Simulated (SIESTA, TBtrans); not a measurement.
# 2,6-naphthalenedithiolate between adatoms on two Al(111) faces, 3 x 3 cell: electron transport, part 2 of 2

A study of how the conductance of 2,6-naphthalenedithiolate between adatoms on two Al(111) faces, 3 x 3 cell changes with the level of theory. The current runs along the third cell vector; the first and last atoms are layers of the leads.

SIESTA 5.4.2 and TBtrans 5.4.2; PBE, numerical atomic orbitals (DZP), PseudoDojo norm-conserving files converted to PSML; other levels are named step by step (the session's first sound run).

So far. Step 2 (Bulk run of the lead): SIESTA lists orbital radii in bohr. The longest on the lead's atoms, 7.97 bohr, is 4.22 Å, so two such orbitals overlap up to 8.43 Å; the nearest atoms of layers two apart are 9.47 Å apart. The projectors of the pseudopotentials let the Hamiltonian reach a little farther than the overlap. Step 3 (Self-consistent junction, 0 V, case PBE, DZP): This run is periodic; the leads' self-energies come in only at the next step.

**4. Transmission at zero bias, case PBE, DZP**

This step: PBE, numerical atomic orbitals (DZP), PseudoDojo norm-conserving files converted to PSML; Hamiltonian of the periodic cell between leads' self-energies (TBtrans 5.4.2).

T(E) comes from the Green function of the saved Hamiltonian with both leads attached, energy by energy.

Contents of TBT.fdf:

```
TS.Voltage 0 eV
TBT.HS DEV.TSHS
%block TBT.k
  4 0 0 0.0
  0 4 0 0.0
  0 0 1 0.0
%endblock TBT.k
%block TBT.Contour.line
  from -1.02 eV to 1.02 eV
  delta 0.04 eV
  method mid-rule
%endblock TBT.Contour.line
TBT.T.Bulk true
TBT.DOS.Gf true
TBT.T.Eig 3
TBT.Elecs.Eta 0.0001 eV
%include DEV.fdf
```

On the command line:

```bash
$ OMP_NUM_THREADS=1 mpirun -n 4 tbtrans TBT.fdf > dzp.tbt0.out
```

The program printed:

```text
[set-up: chosen lines alone; mixer, timer, moment and ruler lines and repeats of a warning are left out throughout]
                           *  WELCOME TO TBtrans  *
reinit: Reading from file TBT.fdf
reinit: System Label: DEV
tbt: Number of transport k-points = 10
tbt: Electronic temperature (reference)             =  300.0000 K
tbt: No applied bias
tbt:           >> Electrodes <<
tbt: >> Left
tbt:   Chemical shift                               =    0.000000 eV
tbt:   Electronic temperature                       =  300.000000 K
tbt:   Electrode self-energy imaginary Eta          =  0.1000E-03 eV
tbt: >> Right
tbt:   Chemical shift                               =    0.000000 eV
tbt:   Electronic temperature                       =  300.000000 K
tbt:   Electrode self-energy imaginary Eta          =  0.1000E-03 eV
ts:              >> TBtrans contour <<
 Left principal cell is extending out with 3456 elements:
    Atom 19 connects with atom 2
    Orbital 245 connects with orbital 24
    Hamiltonian value: |H(245,17574)|@R=2 =  0.108E-06 eV
    Overlap          :  S(245,17574)|@R=2 =   0.00
 Right principal cell is extending out with 3456 elements:
    Atom 2 connects with atom 19
    Orbital 24 connects with orbital 245
    Hamiltonian value: |H(24,26570)|@R=-2 =  0.108E-06 eV
    Overlap          :  S(24,26570)|@R=-2 =   0.00
Region (38): [A]-device
  [ 28 -- 65 ]
  [ 1 -- 27 ]
  [ 28 -- 34 ]
  [ 66 -- 92 ]
  [ 47 -- 65 ]
Region (3): [TRI] device region
tbt: [memory] sum of electrode and sparse: 61.946 MB
tbt: Estimated file size of DEV.TBT.nc: 2.258 MB
[...]
Currents (ensure entire Fermi function window):
Left -> Right, V [V] / I [A]:  0.00000     V /  0.00000     A
Left -> Right, V [V] / P [W]:  0.00000     V /  0.00000     W
```

It took 12 min on 4 MPI ranks of Intel Xeon Platinum 8259CL at 2.50GHz (Skylake/Cascade Lake), shared host; peak memory 0.57 GiB.

Numbers from this step:

```yaml
transmission_at_the_fermi_level: 0.02000
open_channels_of_the_lead: 12.06
conductance: 0.02173 G₀
```

One spin. Transmission against energy, zero at the Fermi level:

| energy (eV) | transmission |
| --- | --- |
| -1.000 | 0.224 |
| -0.960 | 0.177 |
| -0.880 | 0.120 |
| -0.840 | 0.102 |
| -0.800 | 0.0883 |
| -0.720 | 0.0678 |
| -0.680 | 0.0611 |
| -0.640 | 0.0554 |
| -0.560 | 0.0440 |
| -0.520 | 0.0400 |
| -0.440 | 0.0372 |
| -0.400 | 0.0293 |
| -0.360 | 0.0262 |
| -0.280 | 0.0237 |
| -0.240 | 0.0237 |
| -0.200 | 0.0236 |
| -0.120 | 0.0245 |
| -0.080 | 0.0267 |
| -0.040 | 0.0216 |
| 0.000 | 0.0200 |
| 0.040 | 0.0221 |
| 0.080 | 0.0235 |
| 0.120 | 0.0223 |
| 0.200 | 0.0223 |
| 0.240 | 0.0235 |
| 0.280 | 0.0242 |
| 0.320 | 0.0256 |
| 0.360 | 0.0240 |
| 0.400 | 0.0224 |
| 0.440 | 0.0220 |
| 0.520 | 0.0224 |
| 0.560 | 0.0236 |
| 0.640 | 0.0257 |
| 0.680 | 0.0268 |
| 0.720 | 0.0281 |
| 0.800 | 0.0311 |
| 0.840 | 0.0322 |
| 0.880 | 0.0333 |
| 0.960 | 0.0378 |
| 1.000 | 0.0405 |

At the mean Fermi level; k in fractions of b1, b2. Transmission by k:

| k1 | k2 | weight | t |
| --- | --- | --- | --- |
| -0.25 | 5.68e-18 | 0.125 | 0.02141 |
| 0 | 0 | 0.0625 | 0.03156 |
| 0.5 | -1.14e-17 | 0.0625 | 0.005384 |
| -0.25 | 0.25 | 0.125 | 0.02871 |
| 0 | 0.25 | 0.125 | 0.01949 |
| 0.25 | 0.25 | 0.125 | 0.01653 |
| 0.5 | 0.25 | 0.125 | 0.02499 |
| -0.25 | 0.5 | 0.125 | 0.02357 |
| 0 | 0.5 | 0.0625 | 0.006287 |
| 0.5 | 0.5 | 0.0625 | 0.007403 |

One spin. The open channels of the lead by energy, zero at the Fermi level:

| energy (eV) | open channels of the lead |
| --- | --- |
| -1.000 | 11.3 |
| -0.920 | 12.1 |
| -0.880 | 12.1 |
| -0.800 | 12.1 |
| -0.720 | 11.3 |
| -0.640 | 11.3 |
| -0.600 | 12.1 |
| -0.520 | 10.9 |
| -0.440 | 10.9 |
| -0.360 | 10.9 |
| -0.320 | 10.9 |
| -0.240 | 11.7 |
| -0.160 | 12.4 |
| -0.120 | 11.7 |
| -0.040 | 12.1 |
| 0.000 | 12.1 |
| 0.040 | 12.1 |
| 0.120 | 11.3 |
| 0.160 | 11.3 |
| 0.240 | 12.4 |
| 0.320 | 12.1 |
| 0.360 | 12.1 |
| 0.440 | 12.1 |
| 0.520 | 12.4 |
| 0.600 | 12.4 |
| 0.640 | 12.4 |
| 0.720 | 12.4 |
| 0.800 | 13.9 |
| 0.880 | 14.7 |
| 0.920 | 14.7 |
| 1.000 | 15.1 |

The eigenchannel transmission by energy, zero at the Fermi level:

| energy (eV) | channel 1 | channel 2 |
| --- | --- | --- |
| -1.000 | 0.224 | 3.4e-5 |
| -0.920 | 0.144 | 3.3e-5 |
| -0.880 | 0.120 | 3.2e-5 |
| -0.800 | 0.0882 | 3.1e-5 |
| -0.720 | 0.0678 | 3.0e-5 |
| -0.640 | 0.0553 | 2.9e-5 |
| -0.600 | 0.0488 | 2.8e-5 |
| -0.520 | 0.0399 | 2.9e-5 |
| -0.440 | 0.0372 | 2.8e-5 |
| -0.360 | 0.0262 | 2.3e-5 |
| -0.320 | 0.0246 | 2.3e-5 |
| -0.240 | 0.0237 | 2.4e-5 |
| -0.160 | 0.0234 | 2.5e-5 |
| -0.120 | 0.0244 | 2.7e-5 |
| -0.040 | 0.0216 | 2.5e-5 |
| 0.000 | 0.0200 | 2.5e-5 |
| 0.040 | 0.0221 | 2.5e-5 |
| 0.120 | 0.0222 | 2.3e-5 |
| 0.160 | 0.0222 | 2.4e-5 |
| 0.240 | 0.0235 | 2.5e-5 |
| 0.320 | 0.0255 | 2.6e-5 |
| 0.360 | 0.0239 | 2.5e-5 |
| 0.440 | 0.0220 | 2.2e-5 |
| 0.520 | 0.0224 | 2.1e-5 |
| 0.600 | 0.0246 | 2.1e-5 |
| 0.640 | 0.0257 | 2.0e-5 |
| 0.720 | 0.0280 | 1.9e-5 |
| 0.800 | 0.0311 | 1.8e-5 |
| 0.880 | 0.0333 | 1.6e-5 |
| 0.920 | 0.0354 | 1.6e-5 |
| 1.000 | 0.0404 | 1.5e-5 |

The conductance is 0.0217 G0. At the Fermi level one eigenchannel carries it, with T = 0.020 (means over the transverse mesh). By hand: With G0 = 2e²/h = 77.48 µS, G = 0.0217 × 77.48 µS = 1.68 µS, a resistance of 594 kΩ a cell.

**5. The junction at zero bias, case basis SZP**

This step: PBE, numerical atomic orbitals (SZP), PseudoDojo norm-conserving files converted to PSML; periodic run of the junction (SIESTA 5.4.2).

Changed here: basis SZP. A smaller basis is cheaper as a rule and a larger one more complete; the conductance shows what that is worth. The electrode was run again at this level first.

Contents of DEV.fdf:

```
SystemLabel DEV
NumberOfAtoms 92
NumberOfSpecies 4
%block ChemicalSpeciesLabel
  1 13 Al
  2 16 S
  3 1 H
  4 6 C
%endblock ChemicalSpeciesLabel
LatticeConstant 1.0 Ang
%block LatticeVectors
  8.570134 0.000000 0.000000
  4.285067 7.421954 0.000000
  0.000000 0.000000 31.936495
%endblock LatticeVectors
AtomicCoordinatesFormat Ang
%block AtomicCoordinatesAndAtomicSpecies
  0.000000 0.000000 1.166248 1
  1.428356 2.473985 1.166248 1
  2.856711 4.947969 1.166248 1
  2.856711 0.000000 1.166248 1
  4.285067 2.473985 1.166248 1
  5.713423 4.947969 1.166248 1
  5.713423 0.000000 1.166248 1
  7.141778 2.473985 1.166248 1
  8.570134 4.947969 1.166248 1
  1.428356 0.824662 3.498743 1
  2.856711 3.298646 3.498743 1
  4.285067 5.772631 3.498743 1
  4.285067 0.824662 3.498743 1
  5.713423 3.298646 3.498743 1
  7.141778 5.772631 3.498743 1
  7.141778 0.824662 3.498743 1
  8.570134 3.298646 3.498743 1
  9.998490 5.772631 3.498743 1
  2.856711 1.649323 5.831238 1
  4.285067 4.123308 5.831238 1
  5.713423 6.597292 5.831238 1
  5.713423 1.649323 5.831238 1
  7.141778 4.123308 5.831238 1
  8.570134 6.597292 5.831238 1
  8.570134 1.649323 5.831238 1
  9.998490 4.123308 5.831238 1
  11.426846 6.597292 5.831238 1
  4.285067 2.473985 7.930483 1
  2.790143 2.908703 9.484869 2
  4.830612 4.092657 11.179104 3
[... 56 atom lines left out ...]
  5.713423 1.649323 30.770247 1
  7.141778 4.123308 30.770247 1
  8.570134 6.597292 30.770247 1
  8.570134 1.649323 30.770247 1
  9.998490 4.123308 30.770247 1
  11.426846 6.597292 30.770247 1
%endblock AtomicCoordinatesAndAtomicSpecies
XC.Functional GGA
XC.Authors PBE
PAO.BasisSize SZP
PAO.EnergyShift 0.01 Ry
PAO.SplitNorm 0.15
Mesh.Cutoff 250 Ry
ElectronicTemperature 300 K
Spin non-polarized
MaxSCFIterations 200
SCF.MustConverge true
SCF.DM.Tolerance 0.0001
SCF.H.Tolerance 0.001 eV
SCF.Mixer.Method Pulay
SCF.Mixer.Weight 0.05
SCF.Mixer.History 10
WriteMullikenPop 1
%block kgrid.MonkhorstPack
  4 0 0 0.0
  0 4 0 0.0
  0 0 2 0.0
%endblock kgrid.MonkhorstPack
%block TS.Elecs
  Left
  Right
%endblock TS.Elecs
%block TS.Elec.Left
  HS ELEC.TSHS
  chemical-potential Left
  semi-inf-direction -A3
  electrode-position 1
  bulk true
  Eta 0.0001 eV
  Out-of-core false
  tbt.Out-of-core false
%endblock TS.Elec.Left
%block TS.Elec.Right
  HS ELEC.TSHS
  chemical-potential Right
  semi-inf-direction +A3
  electrode-position end -1
  bulk true
  Eta 0.0001 eV
  Out-of-core false
  tbt.Out-of-core false
%endblock TS.Elec.Right
%block TS.ChemPots
  Left
  Right
%endblock TS.ChemPots
%block TS.ChemPot.Left
  mu V/2
  contour.eq
    begin
      C-Left
      T-Left
    end
%endblock TS.ChemPot.Left
%block TS.Contour.C-Left
  part circle
  from -40.0 eV + V/2 to -10 kT + V/2
  points 25
  method g-legendre
%endblock TS.Contour.C-Left
%block TS.Contour.T-Left
  part tail
  from prev to inf
  points 10
  method g-fermi
%endblock TS.Contour.T-Left
%block TS.ChemPot.Right
  mu -V/2
  contour.eq
    begin
      C-Right
      T-Right
    end
%endblock TS.ChemPot.Right
%block TS.Contour.C-Right
  part circle
  from -40.0 eV - V/2 to -10 kT - V/2
  points 25
  method g-legendre
%endblock TS.Contour.C-Right
%block TS.Contour.T-Right
  part tail
  from prev to inf
  points 10
  method g-fermi
%endblock TS.Contour.T-Right
TS.Elecs.Neglect.Principal true
TS.Contours.Eq.Pole 2.5 eV
%block TS.Contours.nEq
  neq
%endblock TS.Contours.nEq
%block TS.Contour.nEq.neq
  part line
  from -|V|/2 - 5 kT to |V|/2 + 5 kT
  delta 0.02 eV
  method mid-rule
%endblock TS.Contour.nEq.neq
SaveElectrostaticPotential true
DM.UseSaveDM true
SolutionMethod diagon
TS.HS.Save true
```

On the command line:

```bash
$ OMP_NUM_THREADS=1 mpirun -n 4 siesta DEV.fdf > szp.scf0.out
```

The program printed:

```text
[...]
initatomlists: Number of atoms, orbitals, and projectors:     92   798  1478
siesta: k-grid: Number of k-points = 23
Attempting to read DM from file... Failed...
InitMesh: MESH = 72 x 72 x 320 = 1658880
[...]
iscf     Eharris(eV)        E_KS(eV)     FreeEng(eV)     dDmax    Ef(eV) dHmax(eV)
[...]
scf:   17    -6950.237151    -6950.237151    -6950.292792  0.000065 -4.629549  0.001637
   scf:   18    -6950.237152    -6950.237152    -6950.292792  0.000015 -4.629606  0.001421
   scf:   19    -6950.237152    -6950.237152    -6950.292792  0.000013 -4.629583  0.001113
   scf:   20    -6950.237151    -6950.237152    -6950.292793  0.000014 -4.629622  0.000716
[...]
SCF Convergence by DM+H criterion
max |DM_out - DM_in|         :     0.0000139512
max |H_out - H_in|      (eV) :     0.0007161475
SCF cycle converged after 20 iterations
siesta:         Total =   -6950.237152
siesta:         Fermi =      -4.629622
dhscf: Vacuum level (max, mean) =    0.603258    0.148852 eV
Job completed
```

The job ended after 13 min (4 MPI ranks; peak memory 2.1 GiB).

Numbers from this step:

| Item | Value |
| --- | --- |
| free energy | -6950.2928 eV |
| Fermi energy | -4.630 eV |
| orbitals | 798 |
| lead step | 0.4222 eV |

Counted from each run's Fermi level, the end layer's on-site energies lie 0.42 eV from those of the bulk electrode, which is much: features of T(E) can be displaced by as much. The largest force on an atom between the electrode layers is 2.4 eV/Å, so this geometry lies well off its minimum at this level.

**6. Transmission at zero bias, case basis SZP**

This step: PBE, numerical atomic orbitals (SZP), PseudoDojo norm-conserving files converted to PSML; Hamiltonian of the periodic cell between leads' self-energies (TBtrans 5.4.2).

TBT.fdf is that of step 4.

On the command line:

```bash
$ OMP_NUM_THREADS=1 mpirun -n 4 tbtrans TBT.fdf > szp.tbt0.out
```

The program printed:

```text
[set-up: chosen lines alone; mixer, timer, moment and ruler lines and repeats of a warning are left out throughout]
                           *  WELCOME TO TBtrans  *
reinit: Reading from file TBT.fdf
reinit: System Label: DEV
tbt: Number of transport k-points = 10
tbt: Electronic temperature (reference)             =  300.0000 K
tbt: No applied bias
tbt:           >> Electrodes <<
tbt: >> Left
tbt:   Chemical shift                               =    0.000000 eV
tbt:   Electronic temperature                       =  300.000000 K
[...]
Overlap          :  S(169,12166)|@R=2 =   0.00
 Right principal cell is extending out with 3456 elements:
    Atom 2 connects with atom 19
    Orbital 16 connects with orbital 169
    Hamiltonian value: |H(16,18394)|@R=-2 =  0.108E-06 eV
    Overlap          :  S(16,18394)|@R=-2 =   0.00
Region (38): [A]-device
  [ 28 -- 65 ]
  [ 1 -- 27 ]
  [ 28 -- 34 ]
  [ 66 -- 92 ]
  [ 47 -- 65 ]
Region (3): [TRI] device region
tbt: [memory] sum of electrode and sparse: 36.040 MB
tbt: Estimated file size of DEV.TBT.nc: 1.575 MB
[...]
Currents (ensure entire Fermi function window):
Left -> Right, V [V] / I [A]:  0.00000     V /  0.00000     A
Left -> Right, V [V] / P [W]:  0.00000     V /  0.00000     W
```

Elapsed: 4.7 min, on 4 MPI ranks; peak memory 0.39 GiB.

This step gave:

```
transmission at the Fermi level : 0.01602
conductance                     : 0.01638 G₀
```

One spin. The transmission by energy, zero at the Fermi level:

energy (eV), transmission and a bar:
```
   -1.000      0.056 ######
   -0.920      0.043 ####
   -0.800      0.032 ##
   -0.720      0.027 ##
   -0.600      0.021 #
   -0.520      0.018 
   -0.440      0.018 
   -0.320      0.016 
   -0.240      0.017 
   -0.160      0.016 
   -0.040      0.016 
    0.000      0.016 
    0.040      0.016 
    0.160      0.021 #
    0.240      0.024 #
    0.320      0.030 ##
    0.440      0.033 ##
    0.520      0.038 ###
    0.600      0.049 #####
    0.720      0.072 ########
    0.800      0.092 ###########
    0.920      0.143 ###################
    1.000      0.220 ##############################
```

The conductance is 0.0164 G0, 25 % under that of the case PBE, DZP. At the Fermi level one eigenchannel carries it, with T = 0.016 (means over the transverse mesh).

**7. Levels compared**

This step: transmission of one junction over levels of basis, functional and code, with cost (SIESTA post-processed).

The levels are set side by side. They share one geometry, unless a row names other leads, so they differ by the settings that each row names.

Times from shared hosts. Ladder, by row:

| level | program | T at E_F, sum over listed spins | conductance (G0) | r.m.s. of T(E) from the first row | core-minutes, all zero-bias steps |
| --- | --- | --- | --- | --- | --- |
| PBE, DZP | TBtrans | 0.02 | 0.02173 | 0 | 168.9 |
| basis SZP | TBtrans | 0.01602 | 0.01638 | 0.05708 | 75.84 |

1e-10 stands for smaller values and for energies where a level's lead has no channel. Table of transmission by energy, zero at the Fermi level:

| energy (eV) | PBE, DZP | basis SZP |
| --- | --- | --- |
| -1.000 | 0.224 | 0.0557 |
| -0.960 | 0.177 | 0.0483 |
| -0.880 | 0.120 | 0.0389 |
| -0.840 | 0.102 | 0.0353 |
| -0.800 | 0.0883 | 0.0322 |
| -0.720 | 0.0678 | 0.0267 |
| -0.680 | 0.0611 | 0.0245 |
| -0.640 | 0.0554 | 0.0228 |
| -0.560 | 0.0440 | 0.0187 |
| -0.520 | 0.0400 | 0.0178 |
| -0.440 | 0.0372 | 0.0181 |
| -0.400 | 0.0293 | 0.0190 |
| -0.360 | 0.0262 | 0.0188 |
| -0.280 | 0.0237 | 0.0166 |
| -0.240 | 0.0237 | 0.0174 |
| -0.200 | 0.0236 | 0.0170 |
| -0.120 | 0.0245 | 0.0168 |
| -0.080 | 0.0267 | 0.0181 |
| -0.040 | 0.0216 | 0.0158 |
| 0.000 | 0.0200 | 0.0160 |
| 0.040 | 0.0221 | 0.0163 |
| 0.080 | 0.0235 | 0.0176 |
| 0.120 | 0.0223 | 0.0193 |
| 0.200 | 0.0223 | 0.0224 |
| 0.240 | 0.0235 | 0.0245 |
| 0.280 | 0.0242 | 0.0282 |
| 0.320 | 0.0256 | 0.0298 |
| 0.360 | 0.0240 | 0.0302 |
| 0.400 | 0.0224 | 0.0311 |
| 0.440 | 0.0220 | 0.0326 |
| 0.520 | 0.0224 | 0.0380 |
| 0.560 | 0.0236 | 0.0430 |
| 0.640 | 0.0257 | 0.0548 |
| 0.680 | 0.0268 | 0.0624 |
| 0.720 | 0.0281 | 0.0717 |
| 0.800 | 0.0311 | 0.0918 |
| 0.840 | 0.0322 | 0.105 |
| 0.880 | 0.0333 | 0.120 |
| 0.960 | 0.0378 | 0.175 |
| 1.000 | 0.0405 | 0.220 |

**8. Results**

| Quantity | Value |
| --- | --- |
| conductance, PBE, DZP | 0.0217 G₀ |
| conductance, basis SZP | 0.0164 G₀ |

**Reading.** The conductance is 0.0217 G0 by PBE, DZP and spans 0.0164 (basis SZP) to 0.0217 G0 (PBE, DZP) over the 2 levels of the ladder counted here; side tests aren't counted. So the choice matters moderately. Among rungs that give a conductance the cost spans 76 to 169 core-minutes on shared hosts, where costs within about 30 % count as alike and the number of cycles enters too; no other level comes within 10 % of the conductance by PBE, DZP. The geometry stands as built, unrelaxed; at zero bias the first case bears forces up to 2.0 eV/Å on atoms away from the electrode layers. Semilocal functionals misplace molecular levels, as a rule towards the Fermi level. The lower face lies in the electrode layer itself and is given the bulk Hamiltonian, with no screening layer, which is a rough treatment of that surface. In the case PBE, DZP T(E) doesn't run one way near the Fermi level; it lies from 0.020 to 0.027 within 0.08 eV. The transverse mesh and the energy step were not refined, so the conductance is not shown to be converged. Of the session's 7 records, 1 is not shown: repeated electrode runs and relaxations, cycles of the same form as earlier ones, some side tests of settings, or summaries that rest on unsound runs.

[Logs are printed without paths, hosts, clocks, repeated set-up lines and the standing remarks that a program may print on its own settings, such as how far it seeks lower states.]

[Hosts, paths, dates, database ids (printed as entryN), source tags and the programs' standing remarks are cut or masked in the printed files.]

[The hand estimate by Mott's formula is printed only where it lies within 25 % of the full integral.]
